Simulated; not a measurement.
# What other settings do to the phonons of AgC (built on the sites of a database entry of TlC), part 2 of 2

Aim: a phonon run on AgC (built on the sites of a database entry of TlC) at the usual settings, then tests of other inputs against it.

DFT LDA, scalar-relativistic, plane waves, PAW.

So far, highest frequency on the path or at a solved wavevector (cm⁻¹): step 3 (the dispersion) 521.

The structure was built from a prototype and need not be the compound's stable phase.

### 5. Test: Gaussian smearing 0.3 eV

The change under test: Gaussian smearing 0.3 eV. Smearing changes how the states near the Fermi level or the gap screen a displacement. Against the base run the input also has a 2×2×2 q mesh.

Input file input.yaml:

```yaml
crystal:
  lattice:
    - [3.0451901394, 0.0, 0.0]
    - [0.0, 3.0451901394, 0.0]
    - [0.0, 0.0, 2.6454642229]
  atoms:
    - { symbol: Ag, position: [0.0, 0.0, 0.145] }
    - { symbol: C, position: [0.5, 0.5, 0.145] }
kpoints:
  mp_grid: { grid: [12, 12, 16] }
hamiltonian:
  xc: lda
scf:
  occupations: { method: gaussian, width: 0.3 }
output:
  eigenvalues: true
phonons:
  method: dfpt
  qmesh: [2, 2, 2]
  temperatures: { t_max: 1000, t_step: 50 }
  qpath:
    path:
      - [[0.0, 0.0, 0.0], [0.0, 0.5, 0.0], [0.5, 0.5, 0.0], [0.0, 0.0, 0.0], [0.0, 0.0, 0.5], [0.0, 0.5, 0.5], [0.5, 0.5, 0.5], [0.0, 0.0, 0.5]]
      - [[0.0, 0.5, 0.0], [0.0, 0.5, 0.5]]
      - [[0.5, 0.5, 0.0], [0.5, 0.5, 0.5]]
    npoints: 10
```

Run with:

```console
$ dft run input.yaml --threads 4 --pin off --max-ram 7168MiB --backend cpu --events-out ev --progress --plain --runs-dir out
```

Numbers of over 12 decimals in the logs are rounded to 6 here.

What it wrote:

```text
Warning: crystal.symmetry: narrowed to the stabiliser of the run's FFT grids — unitary ops 16 → 8. A phonons.method: dfpt run fills in the rows of the dynamical matrix that it does not solve by its symmetry operations, which is exact only for operations that map its FFT grids onto themselves: filled in by any other, the frequencies could depend on the order in which like atoms are typed, or, by more than the grids' own error, on where the crystal sits among the grids' points. Excluded: 8 operations. The run can therefore solve more perturbations, solve them on more k-points, or both, and cost more. [rest of the remark cut]
Engine: dft, aarch64-unknown-linux-gnu
Pseudopotentials: kind: paw
Pseudopotential: Ag, paw, valence charge 19, recommended cutoff 420 eV (normal), Ag.paw
Pseudopotential: C, paw, valence charge 4, recommended cutoff 420 eV (normal), C.paw
Functional definition: SPW92
  exchange = slater_x
  correlation = pw_c
Crystal: 2 atoms, lattice volume = 24.532 Å³
Basis set: ecut = 420 eV, 473 PW (Γ), exchange–correlation on 48×48×36 points (8 copies of the dense FFT grid, shifted against one another)
Bands: 16, of which v1, the nominal top of the filled ones, is band 12 counted from 1 (11 counted from 0)
Symmetry: 16 space group operations
k-points: 252 of 2304 (irreducible under 8 space group operations, time reversal used)
Non-local potential: Ag, projectors of the file, l = 0: 3, l = 1: 2, l = 2: 2, l = 3: 1
Non-local potential: C, projectors of the file, l = 0: 2, l = 1: 2, l = 2: 1
PAW form: soft (Blöchl's): semilocal exchange-correlation on the pseudo side does not see the compensation charge
PAW frozen core: Ag, regenerated for the run's functional, and the local potential with it (the file was generated under x = pbe(κ = 0.804, μ = 0.219515), c = pbe(β = 0.066725))
PAW frozen core: C, regenerated for the run's functional, and the local potential with it (the file was generated under x = pbe(κ = 0.804, μ = 0.219515), c = pbe(β = 0.066725))
PAW one-centre angular grid: Ag, 590 points (default); XC on 64 Gauss nodes
PAW one-centre angular grid: C, 110 points (default); XC on 64 Gauss nodes
Initial density: superposition of atomic densities (neutral atoms: chi_scale 0, normalization atom), corrected by the library's trained network
Initial wavefunctions: pseudopotential atomic-orbital guess
Functional: x = slater, c = lda
SCF iter   1: F=—  HF=-7696.623705 eV  |F-HF|=—  |Δ(HF+E_count)|=         —  Δρ=1.38e-2  dr2=4.35e-2  ethr=1.77e-3  ⟨swp⟩=4.6  Hψ=17123  notcnv=0
preconditioner: auto → none  [metal: Δε(μ)=0.002 eV  Ē_g=12.588 eV  σ=0.300 eV  W_gap=0.00  n_scr=6 (ndim 8)  ℏωp=29.0 eV  f_vac=0.000  D(μ)=1.30/eV (n_scr^D=10)  sad-step TF]
SCF iter   2: F=—  HF=-7696.617592 eV  |F-HF|=—  |Δ(HF+E_count)|=   6.11e-3  Δρ=7.09e-3  dr2=1.28e-2  ethr=1.89e-4  ⟨swp⟩=1.0  Hψ=6048  notcnv=0
SCF iter   3: F=—  HF=-7696.614882 eV  |F-HF|=—  |Δ(HF+E_count)|=   2.71e-3  Δρ=1.04e-3  dr2=2.99e-4  ethr=5.58e-5  ⟨swp⟩=1.4  Hψ=4538  notcnv=0
SCF iter   4: F=—  HF=-7696.614822 eV  |F-HF|=—  |Δ(HF+E_count)|=   6.01e-5  Δρ=1.62e-4  dr2=3.22e-6  ethr=1.30e-6  ⟨swp⟩=2.4  Hψ=5388  notcnv=0
SCF iter   5: F=—  HF=-7696.614820 eV  |F-HF|=—  |Δ(HF+E_count)|=   1.81e-6  Δρ=1.29e-5  dr2=2.24e-8  ethr=1.40e-8  ⟨swp⟩=2.1  Hψ=6336  notcnv=0
SCF iter   6: F=—  HF=-7696.614820 eV  |F-HF|=—  |Δ(HF+E_count)|=   1.06e-7  Δρ=9.51e-7  dr2=1.94e-10  ethr=9.74e-11  ⟨swp⟩=2.7  Hψ=6930  notcnv=0
SCF iter   7: F=-7696.614820 eV  HF=-7696.614820 eV  |F-HF|=3.64e-12  |Δ(HF+E_count)|=  7.64e-11  Δρ=1.56e-7  dr2=4.92e-12  ethr=1.00e-12  ⟨swp⟩=5.5  Hψ=16494  notcnv=0
SCF 1 converged in 7 iterations: F = -7696.614820 eV  dr2 = 4.92e-12
[...]
phonons: the bands overlap, so this run is a metal and interpolates without the dipole-dipole term. If the crystal is really an insulator or semiconductor, its LO-TO splitting is missing
NSCF: frozen V_eff on 252 k-points
NSCF: frozen V_eff on 441 k-points
DFPT response loops at q = (0, 0, 0) (fractional): preconditioner auto → Kerker (q_TF=auto, 2.699 Å⁻¹) (partly filled bands, converged f_vac=0.000); β = 1.00, the filter's whole step (`scf.mixing.beta` (0.50) is not read by the response loops under this deck's `scf.mixing.preconditioner`; to damp them name `kerker` or `kerker_dos`, under which they read `scf.mixing.beta`, and type it under 1.00, their step now; both keys bind the ground state too); Broyden in place of MSR1
NSCF: frozen V_eff on 882 k-points
DFPT response loops at q = (0, 0, -0.5) (fractional): mixed as the last ones told, above
NSCF: frozen V_eff on 882 k-points
DFPT response loops at q = (0, -0.5, 0) (fractional): mixed as the last ones told, above
NSCF: frozen V_eff on 882 k-points
DFPT response loops at q = (0, -0.5, -0.5) (fractional): mixed as the last ones told, above
NSCF: frozen V_eff on 882 k-points
DFPT response loops at q = (-0.5, -0.5, 0) (fractional): mixed as the last ones told, above
NSCF: frozen V_eff on 882 k-points
DFPT response loops at q = (-0.5, -0.5, -0.5) (fractional): mixed as the last ones told, above
```

The job ended after 96 s (4 threads of Arm Neoverse V2, shared host; peak memory 0.72 GiB).

The run was cut off at the time limit after its SCF cycle had converged; no result of it is taken.

The program's message: “Warning: rende”

### 6. Test: SCF threshold 1e-07 eV

The change under test: SCF threshold 1e-07 eV. Left out, the threshold of a response run is 1e-10 eV or tighter, since second derivatives need a tighter ground state than energies do; the typed value is looser. Against the base run the input also has a 2×2×2 q mesh.

Edit input.yaml of step 5 so:

```diff
@@ -13,3 +13,4 @@
 scf:
-  occupations: { method: gaussian, width: 0.3 }
+  occupations: { method: methfessel_paxton, width: 0.15 }
+  convergence: { dr2_threshold: 1.0e-07 }
 output:
```

What it wrote:

```text
Warning: crystal.symmetry: narrowed to the stabiliser of the run's FFT grids — unitary ops 16 → 8. A phonons.method: dfpt run fills in the rows of the dynamical matrix that it does not solve by its symmetry operations, which is exact only for operations that map its FFT grids onto themselves: filled in by any other, the frequencies could depend on the order in which like atoms are typed, or, by more than the grids' own error, on where the crystal sits among the grids' points. Excluded: 8 operations. The run can therefore solve more perturbations, solve them on more k-points, or both, and cost more. [rest of the remark cut]
Engine: dft, aarch64-unknown-linux-gnu
Pseudopotentials: kind: paw
Pseudopotential: Ag, paw, valence charge 19, recommended cutoff 420 eV (normal), Ag.paw
Pseudopotential: C, paw, valence charge 4, recommended cutoff 420 eV (normal), C.paw
Functional definition: SPW92
  exchange = slater_x
  correlation = pw_c
Crystal: 2 atoms, lattice volume = 24.532 Å³
Basis set: ecut = 420 eV, 473 PW (Γ), exchange–correlation on 48×48×36 points (8 copies of the dense FFT grid, shifted against one another)
Bands: 16, of which v1, the nominal top of the filled ones, is band 12 counted from 1 (11 counted from 0)
Symmetry: 16 space group operations
k-points: 252 of 2304 (irreducible under 8 space group operations, time reversal used)
Non-local potential: Ag, projectors of the file, l = 0: 3, l = 1: 2, l = 2: 2, l = 3: 1
Non-local potential: C, projectors of the file, l = 0: 2, l = 1: 2, l = 2: 1
PAW form: soft (Blöchl's): semilocal exchange-correlation on the pseudo side does not see the compensation charge
PAW frozen core: Ag, regenerated for the run's functional, and the local potential with it (the file was generated under x = pbe(κ = 0.804, μ = 0.219515), c = pbe(β = 0.066725))
PAW frozen core: C, regenerated for the run's functional, and the local potential with it (the file was generated under x = pbe(κ = 0.804, μ = 0.219515), c = pbe(β = 0.066725))
PAW one-centre angular grid: Ag, 590 points (default); XC on 64 Gauss nodes
PAW one-centre angular grid: C, 110 points (default); XC on 64 Gauss nodes
Initial density: superposition of atomic densities (neutral atoms: chi_scale 0, normalization atom), corrected by the library's trained network
Initial wavefunctions: pseudopotential atomic-orbital guess
Functional: x = slater, c = lda
SCF iter   1: F=—  HF=-7696.593899 eV  |F-HF|=—  |Δ(HF+E_count)|=         —  Δρ=1.38e-2  dr2=4.31e-2  ethr=1.77e-3  ⟨swp⟩=4.4  Hψ=17379  notcnv=0
preconditioner: auto → none  [metal: Δε(μ)=0.002 eV  Ē_g=12.588 eV  σ=0.150 eV  W_gap=0.01  n_scr=6 (ndim 8)  ℏωp=29.0 eV  f_vac=0.000  D(μ)=1.38/eV (n_scr^D=18)  sad-step TF]
SCF iter   2: F=—  HF=-7696.587863 eV  |F-HF|=—  |Δ(HF+E_count)|=   6.04e-3  S|Δr|=    0.00e0  Δρ=7.02e-3  dr2=1.26e-2  ethr=1.87e-4  ⟨swp⟩=1.0  Hψ=6048  notcnv=0
SCF iter   3: F=—  HF=-7696.585223 eV  |F-HF|=—  |Δ(HF+E_count)|=   2.64e-3  S|Δr|=    0.00e0  Δρ=1.02e-3  dr2=2.89e-4  ethr=5.46e-5  ⟨swp⟩=1.4  Hψ=4540  notcnv=0
SCF iter   4: F=—  HF=-7696.585164 eV  |F-HF|=—  |Δ(HF+E_count)|=   5.92e-5  S|Δr|=    0.00e0  Δρ=1.58e-4  dr2=2.76e-6  ethr=1.26e-6  ⟨swp⟩=2.4  Hψ=5383  notcnv=0
SCF iter   5: F=—  HF=-7696.585166 eV  |F-HF|=—  |Δ(HF+E_count)|=   1.72e-6  S|Δr|=    0.00e0  Δρ=1.82e-5  dr2=5.62e-8  ethr=4.35e-10  ⟨swp⟩=7.1  Hψ=26413  notcnv=0
SCF iter   6: F=-7696.585166 eV  HF=-7696.585166 eV  |F-HF|=4.97e-10  |Δ(HF+E_count)|=   4.90e-9  S|Δr|=    0.00e0  Δρ=1.99e-6  dr2=6.65e-10  ethr=2.44e-10  ⟨swp⟩=4.6  Hψ=21283  notcnv=0
SCF 1 converged in 6 iterations: F = -7696.585166 eV  dr2 = 6.65e-10
[...]
phonons: the bands overlap, so this run is a metal and interpolates without the dipole-dipole term. If the crystal is really an insulator or semiconductor, its LO-TO splitting is missing
NSCF: frozen V_eff on 252 k-points
NSCF: frozen V_eff on 441 k-points
DFPT response loops at q = (0, 0, 0) (fractional): preconditioner auto → Kerker (q_TF=auto, 2.699 Å⁻¹) (partly filled bands, converged f_vac=0.000); β = 1.00, the filter's whole step (`scf.mixing.beta` (0.50) is not read by the response loops under this deck's `scf.mixing.preconditioner`; to damp them name `kerker` or `kerker_dos`, under which they read `scf.mixing.beta`, and type it under 1.00, their step now; both keys bind the ground state too); Broyden in place of MSR1
NSCF: frozen V_eff on 882 k-points
DFPT response loops at q = (0, 0, -0.5) (fractional): mixed as the last ones told, above
NSCF: frozen V_eff on 882 k-points
DFPT response loops at q = (0, -0.5, 0) (fractional): mixed as the last ones told, above
NSCF: frozen V_eff on 882 k-points
DFPT response loops at q = (0, -0.5, -0.5) (fractional): mixed as the last ones told, above
NSCF: frozen V_eff on 882 k-points
DFPT response loops at q = (-0.5, -0.5, 0) (fractional): mixed as the last ones told, above
NSCF: frozen V_eff on 882 k-points
DFPT response loops at q = (-0.5, -0.5, -0.5) (fractional): mixed as the last ones told, above
```

It took 96 s on 4 threads; peak memory 0.72 GiB.

The run was cut off at the time limit after its SCF cycle had converged; no result of it is taken.

The program's message: “Warning: rende”

### 7. Outcome

- highest optical mode at the zone centre (no LO-TO term), base: 382 cm⁻¹
- lowest optical zone-centre mode, base: 158 cm⁻¹

**Reading.** With finite displacements in a 5×5×3 supercell the run was refused at the start: a supercell that doesn't divide the k mesh. With Gaussian smearing 0.3 eV the run was stopped at its time limit after 96 s, which says nothing on the setting. With SCF threshold 1e-07 eV the run was stopped at its time limit after 96 s, which says nothing on the setting. The base run itself has imaginary modes: it ran to its end, but the structure is not a minimum. The relaxed cell left the space group of the starting entry, even within 0.1 Å, so it may not be the phase that the entry, or a measurement on it, describes. With no gap, or one that is small against the smearing, the frequencies hang on the k mesh and the smearing, most of all near Kohn anomalies. The phonon runs are without spin polarisation, although the cell has an odd electron count. The starting cell was built on a prototype and not taken from a measurement, so the phase need not exist. These are harmonic frequencies at zero temperature: anharmonic shifts, linewidths and thermal expansion are left out.

[Logs are printed without paths, hosts, clocks, repeated set-up lines and the standing remarks that a program may print on its own settings, such as how far it seeks lower states.]

[Hosts, paths, dates, database ids (printed as entryN), source tags and the programs' standing remarks are cut or masked in the printed files.]
